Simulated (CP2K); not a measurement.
## Core excitations of hexafluorobenzene

Where do the core excitations of hexafluorobenzene lie (C K edge), and which settings decide that?

Program: CP2K 2026.2. Level of theory: linear-response TDDFT with core-valence separation, all-electron GAPW. Results are calculated unless marked as measured.

Report form: the programs' logs are mostly left out.

## Step 1: The structure

Bond lengths: F1–C2 1.340 Å, C2–C3 1.390 Å, C3–F4 1.340 Å, C3–C5 1.390 Å, C5–F6 1.340 Å, C5–C7 1.390 Å, C7–F8 1.340 Å, C7–C9 1.390 Å, C9–F10 1.340 Å, C2–C11 1.390 Å, C9–C11 1.390 Å, C11–F12 1.340 Å. Angles: F1–C2–C3 120.0°, F1–C2–C11 120.0°, C3–C2–C11 120.0°, C2–C3–F4 120.0°, C2–C3–C5 120.0°, F4–C3–C5 120.0°, C3–C5–F6 120.0°, C3–C5–C7 120.0°, F6–C5–C7 120.0°, C5–C7–F8 120.0°, C5–C7–C9 120.0°, F8–C7–C9 120.0°, C7–C9–F10 120.0°, C7–C9–C11 120.0°.

## Step 2: Relaxing the start structure

The start structure is a rough guess, built from the bonding pattern.

run.inp

```
&GLOBAL
  PROJECT mol
  RUN_TYPE GEO_OPT
  PRINT_LEVEL LOW
  PREFERRED_DIAG_LIBRARY SCALAPACK
&END GLOBAL
&MOTION
  &GEO_OPT
    OPTIMIZER BFGS
    MAX_ITER 60
    MAX_FORCE 6.0E-4
    MAX_DR 6.0E-3
    RMS_DR 3.0E-3
  &END GEO_OPT
&END MOTION
&FORCE_EVAL
  &DFT
    BASIS_SET_FILE_NAME BASIS_MOLOPT_UZH
    POTENTIAL_FILE_NAME POTENTIAL_UZH
    CHARGE 0
    &MGRID
      CUTOFF 320
      REL_CUTOFF 40
    &END MGRID
    &SCF
      EPS_SCF 1.0E-6
      MAX_SCF 60
    &END SCF
    &XC
      &XC_FUNCTIONAL PBE
      &END XC_FUNCTIONAL
    &END XC
  &END DFT
  &SUBSYS
    &CELL
      ABC 13 13 13
      PERIODIC XYZ
    &END CELL
    &TOPOLOGY
      &CENTER_COORDINATES
      &END CENTER_COORDINATES
    &END TOPOLOGY
    &COORD
      F     2.668400    0.560400    0.129300
      C     1.358500    0.285300    0.065800
      C     0.928500   -1.034000   -0.010700
      F     1.823700   -2.031000   -0.020900
      C    -0.430100   -1.319300   -0.076500
      F    -0.844700   -2.591400   -0.150200
      C    -1.358500   -0.285300   -0.065800
      F    -2.668400   -0.560400   -0.129200
      C    -0.928500    1.034000    0.010700
      F    -1.823700    2.031000    0.021000
      C     0.430100    1.319300    0.076500
      F     0.844700    2.591400    0.150100
    &END COORD
    &KIND F
      BASIS_SET TZV2P-MOLOPT-PBE-GTH-q7
      POTENTIAL GTH-PBE-q7
    &END KIND
    &KIND C
      BASIS_SET TZV2P-MOLOPT-PBE-GTH-q4
      POTENTIAL GTH-PBE-q4
    &END KIND
  &END SUBSYS
&END FORCE_EVAL
```

Run with:

```console
> OMP_NUM_THREADS=4 cp2k.psmp -i run.inp -o run.out
```

Run time: 7.2 min. Hardware: 4 threads of Arm Neoverse V1, shared host; peak memory 1.3 GiB; 19 min of CPU time.

The optimisation converged. Bond lengths (Å): F1–C2 1.344, C2–C3 1.394, C2–C11 1.396, C3–F4 1.346, C3–C5 1.396, C5–F6 1.341, C5–C7 1.395, C7–F8 1.344, C7–C9 1.394, C9–F10 1.346, C9–C11 1.396, C11–F12 1.341.

## Step 3: C K edge, PBEh(45%), aug-cc-pVDZ

One atom of each bonding pattern is excited: C2 (bonded to 2 C and F), counted 6 times.

run.inp

```
&GLOBAL
  PROJECT mol
  RUN_TYPE ENERGY
  PRINT_LEVEL LOW
  PREFERRED_DIAG_LIBRARY SCALAPACK
&END GLOBAL
&FORCE_EVAL
  &DFT
    BASIS_SET_FILE_NAME EMSL_BASIS_SETS
    POTENTIAL_FILE_NAME POTENTIAL
    AUTO_BASIS RI_XAS MEDIUM
    CHARGE 0
    &MGRID
      CUTOFF 300
      REL_CUTOFF 50
      NGRIDS 5
    &END MGRID
    &QS
      METHOD GAPW
    &END QS
    &POISSON
      PERIODIC NONE
      PSOLVER WAVELET
    &END POISSON
    &SCF
      SCF_GUESS ATOMIC
      EPS_SCF 1.0E-07
      MAX_SCF 60
    &END SCF
    &XC
      &XC_FUNCTIONAL
        &HYB_GGA_XC_PBEH
          _BETA 0.45
        &END HYB_GGA_XC_PBEH
      &END XC_FUNCTIONAL
      &HF
        FRACTION 0.45
        &MEMORY
          MAX_MEMORY 6000
        &END MEMORY
      &END HF
    &END XC
    &XAS_TDP
      &DONOR_STATES
        DEFINE_EXCITED BY_INDEX
        ATOM_LIST 2
        STATE_TYPES 1s
        N_SEARCH 12
        LOCALIZE
      &END DONOR_STATES
      TAMM_DANCOFF T
      N_EXCITED 30
      GRID C 150 200
      &KERNEL
        RI_REGION 3
        &XC_FUNCTIONAL
          &HYB_GGA_XC_PBEH
            _BETA 0.45
          &END HYB_GGA_XC_PBEH
        &END XC_FUNCTIONAL
        &EXACT_EXCHANGE
          FRACTION 0.45
        &END EXACT_EXCHANGE
      &END KERNEL
    &END XAS_TDP
    &LOCALIZE
    &END LOCALIZE
  &END DFT
  &SUBSYS
    &CELL
      ABC 14 14 14
      PERIODIC NONE
    &END CELL
    &TOPOLOGY
      &CENTER_COORDINATES
      &END CENTER_COORDINATES
    &END TOPOLOGY
    &COORD
      F     2.673452    0.571479    0.131308
      C     1.362255    0.285569    0.066448
      C     0.938810   -1.040184   -0.015749
      F     1.843324   -2.036675   -0.040917
      C    -0.426774   -1.321030   -0.077244
      F    -0.850240   -2.592232   -0.139889
      C    -1.362168   -0.285549   -0.066427
      F    -2.673280   -0.571605   -0.131436
      C    -0.938848    1.040241    0.015584
      F    -1.843470    2.036641    0.041338
      C     0.426785    1.321055    0.077043
      F     0.850153    2.592289    0.139942
    &END COORD
    &KIND F
      BASIS_SET aug-cc-pVDZ
      POTENTIAL ALL
    &END KIND
    &KIND C
      BASIS_SET aug-cc-pVDZ
      POTENTIAL ALL
    &END KIND
  &END SUBSYS
&END FORCE_EVAL
```

The job ended after 90 s (4 threads; peak memory 4.3 GiB; 4.7 min of CPU time).

276 basis functions. The leading line of an atom is its first one with 35 % of the strongest within 2.5 eV of its lowest line over the strength cut. The first lines with a strength over 0.0015, states within 0.01 eV together:

```tsv
atom	energy (eV)	states	strength, one atom
C2 (bonded to 2 C and F), 6 alike	284.16	1	0.0582
	285.28	1	0.0264
	288.56	1	0.0148
	289.53	1	0.0021
	290.23	1	0.0086
	290.38	1	0.0046
	290.82	1	0.0031
```

On this uncorrected scale the thresholds (GW2X ionisation energy less its shift, from the run below) lie at C2 290.1 eV; lines above them are discretised continuum.

Broadened with Gaussians of full width 0.5 eV, alike atoms added (oscillator strength per eV; rows of zeros left out):

```tsv
E (eV)	sum
283.50	0.005
283.75	0.099
284.00	0.487
284.25	0.603
284.50	0.189
284.75	0.028
285.00	0.125
285.25	0.294
285.50	0.175
285.75	0.026
286.00	0.001
288.00	0.005
288.25	0.057
288.50	0.159
288.75	0.115
289.00	0.025
289.25	0.012
289.50	0.024
289.75	0.023
290.00	0.068
290.25	0.142
290.50	0.112
290.75	0.132
291.00	0.195
291.25	0.151
291.50	0.084
291.75	0.092
292.00	0.057
292.25	0.051
292.50	0.211
292.75	0.277
293.00	0.102
293.25	0.022
293.50	0.040
293.75	0.108
294.00	0.105
```

## Step 4: GW2X correction, C K edge

Changed: GW2X switched on. The orbitals of the earlier run with this functional and basis are copied in, so most of the SCF is skipped.

run.inp, as its differences from that of step 3:

```diff
@@ -25,3 +25,3 @@
     &SCF
-      SCF_GUESS ATOMIC
+      SCF_GUESS RESTART
       EPS_SCF 1.0E-07
@@ -64,2 +64,4 @@
       &END KERNEL
+      &GW2X
+      &END GW2X
     &END XAS_TDP
```

Elapsed: 35 s, on 4 threads; peak memory 4.6 GiB.

The closing ENERGY line (-823.823 Ha) differs from the SCF total energy (-826.921 Ha); it is printed after the GW2X step and isn't used here.

Against PBEh(45%) in aug-cc-pVDZ, the leading line moves by +5.76 eV, to 289.92 eV.

```tsv
atom	GW2X shift (eV)	core ionisation energy (eV)	leading line (eV)	term value (eV)
C2	5.76	295.84	289.92	5.92
```

## Step 5: Another functional, C K edge

Changed: functional from PBEh(45%) to PBEh(60%).

run.inp, as its differences from that of step 3:

```diff
@@ -32,3 +32,3 @@
         &HYB_GGA_XC_PBEH
-          _BETA 0.45
+          _BETA 0.60
         &END HYB_GGA_XC_PBEH
@@ -36,3 +36,3 @@
       &HF
-        FRACTION 0.45
+        FRACTION 0.6
         &MEMORY
@@ -57,3 +57,3 @@
           &HYB_GGA_XC_PBEH
-            _BETA 0.45
+            _BETA 0.60
           &END HYB_GGA_XC_PBEH
@@ -61,3 +61,3 @@
         &EXACT_EXCHANGE
-          FRACTION 0.45
+          FRACTION 0.6
         &END EXACT_EXCHANGE
```

Elapsed: 86 s, on 4 threads; peak memory 4.2 GiB; 4.5 min of CPU time.

Against PBEh(45%) in aug-cc-pVDZ, the leading line moves by +3.97 eV, to 288.13 eV; the strength of C2's goes from 0.0582 to 0.0671. The next line of C2 over the strength cut lies 1.49 eV higher, against 1.12.

## Step 6: GW2X on another functional, C K edge

Changed: functional from PBEh(45%) to PBEh(60%) and GW2X switched on. The orbitals of the earlier run with this functional and basis are copied in, so most of the SCF is skipped.

run.inp, as its differences from that of step 3:

```diff
@@ -25,3 +25,3 @@
     &SCF
-      SCF_GUESS ATOMIC
+      SCF_GUESS RESTART
       EPS_SCF 1.0E-07
@@ -32,3 +32,3 @@
         &HYB_GGA_XC_PBEH
-          _BETA 0.45
+          _BETA 0.60
         &END HYB_GGA_XC_PBEH
@@ -36,3 +36,3 @@
       &HF
-        FRACTION 0.45
+        FRACTION 0.6
         &MEMORY
@@ -57,3 +57,3 @@
           &HYB_GGA_XC_PBEH
-            _BETA 0.45
+            _BETA 0.60
           &END HYB_GGA_XC_PBEH
@@ -61,5 +61,7 @@
         &EXACT_EXCHANGE
-          FRACTION 0.45
+          FRACTION 0.6
         &END EXACT_EXCHANGE
       &END KERNEL
+      &GW2X
+      &END GW2X
     &END XAS_TDP
```

Elapsed: 34 s, on 4 threads; peak memory 4.6 GiB; 1.9 min of CPU time.

The closing ENERGY line (-823.838 Ha) differs from the SCF total energy (-826.933 Ha); it is printed after the GW2X step and isn't used here.

Against PBEh(45%) in aug-cc-pVDZ, the leading line moves by +4.33 eV, to 288.49 eV. The next line of C2 over the strength cut lies 1.48 eV higher, against 1.12.

```tsv
atom	GW2X shift (eV)	core ionisation energy (eV)	leading line (eV)	term value (eV)
C2	0.35	296.13	288.49	7.64
```

## Step 7: Another basis, C K edge

Changed: basis from aug-cc-pVDZ to 6-31G*.

run.inp, as its differences from that of step 3:

```diff
@@ -92,3 +92,3 @@
     &KIND F
-      BASIS_SET aug-cc-pVDZ
+      BASIS_SET 6-31G*
       POTENTIAL ALL
@@ -96,3 +96,3 @@
     &KIND C
-      BASIS_SET aug-cc-pVDZ
+      BASIS_SET 6-31G*
       POTENTIAL ALL
```

It took 36 s on 4 threads; peak memory 2 GiB.

Against PBEh(45%) in aug-cc-pVDZ, the leading line moves by -0.04 eV, to 284.12 eV. The next line of C2 over the strength cut lies 1.46 eV higher, against 1.12.

```tsv
atom	energy (eV)	states	strength, one atom
C2 (bonded to 2 C and F), 6 alike	284.12	1	0.0580
	285.58	1	0.0305
	289.42	1	0.0236
	290.10	1	0.0053
```

## Step 8: Another input, C K edge

In this try the input is made faulty on purpose, to show what that does.

run.inp, as its differences from that of step 3:

```diff
@@ -92,3 +92,3 @@
     &KIND F
-      BASIS_SET aug-cc-pVDZ
+      BASIS_SET 3-21G*
       POTENTIAL ALL
@@ -96,3 +96,3 @@
     &KIND C
-      BASIS_SET aug-cc-pVDZ
+      BASIS_SET 3-21G*
       POTENTIAL ALL
```

Elapsed: 30 s, on 4 threads; peak memory 1.7 GiB; 57 s of CPU time.

The input has a fault: the basis is far too small. Against PBEh(45%) in aug-cc-pVDZ, the leading line moves by -1.41 eV, to 282.75 eV. The next line of C2 over the strength cut lies 1.99 eV higher, against 1.12.

```tsv
atom	energy (eV)	states	strength, one atom
C2 (bonded to 2 C and F), 6 alike	282.75	1	0.0561
	284.74	1	0.0302
	288.39	1	0.0225
	289.06	1	0.0065
```

## Step 9: The C K edge level by level

```tsv
level	exact exchange (%)	C2 (eV)
PBEh(45%)	45	284.16
PBEh(60%)	60	288.13
PBEh(45%) + GW2X	45	289.92
PBEh(60%) + GW2X	60	288.49
```

Leading lines.

## Step 10: Results

```
C 1s ionisation energy, PBEh(45%) + GW2X  : C2 295.84 eV
C K edge, leading lines, PBEh(45%) + GW2X : C2 289.92 eV
```

With GW2X the ionisation energy of C2 follows the functional less (295.84 and 296.13 eV) than the term value does (5.92 and 7.64 eV). At the C K edge the leading line of C2 moves from 284.2 eV (PBEh(45%)) to 288.1 eV (PBEh(60%)); with GW2X it lies at 289.9 eV (PBEh(45%)) and 288.5 eV (PBEh(60%)). Lines are vertical, at one geometry, with no vibrational structure. GW2X ionisation energies and lines can be off by 1 to 2 eV either way, and a good line position may hide errors that cancel. These values hold no scalar relativity, about 0.1 eV for C 1s. Rydberg lines, and the discretised continuum above threshold, depend on the basis and the box.

[Logs are printed without paths, hosts, clocks, repeated set-up lines and the standing remarks that a program may print on its own settings, such as how far it seeks lower states.]

[Hosts, paths, dates, database ids (printed as entryN), source tags and the programs' standing remarks are cut or masked in the printed files.]
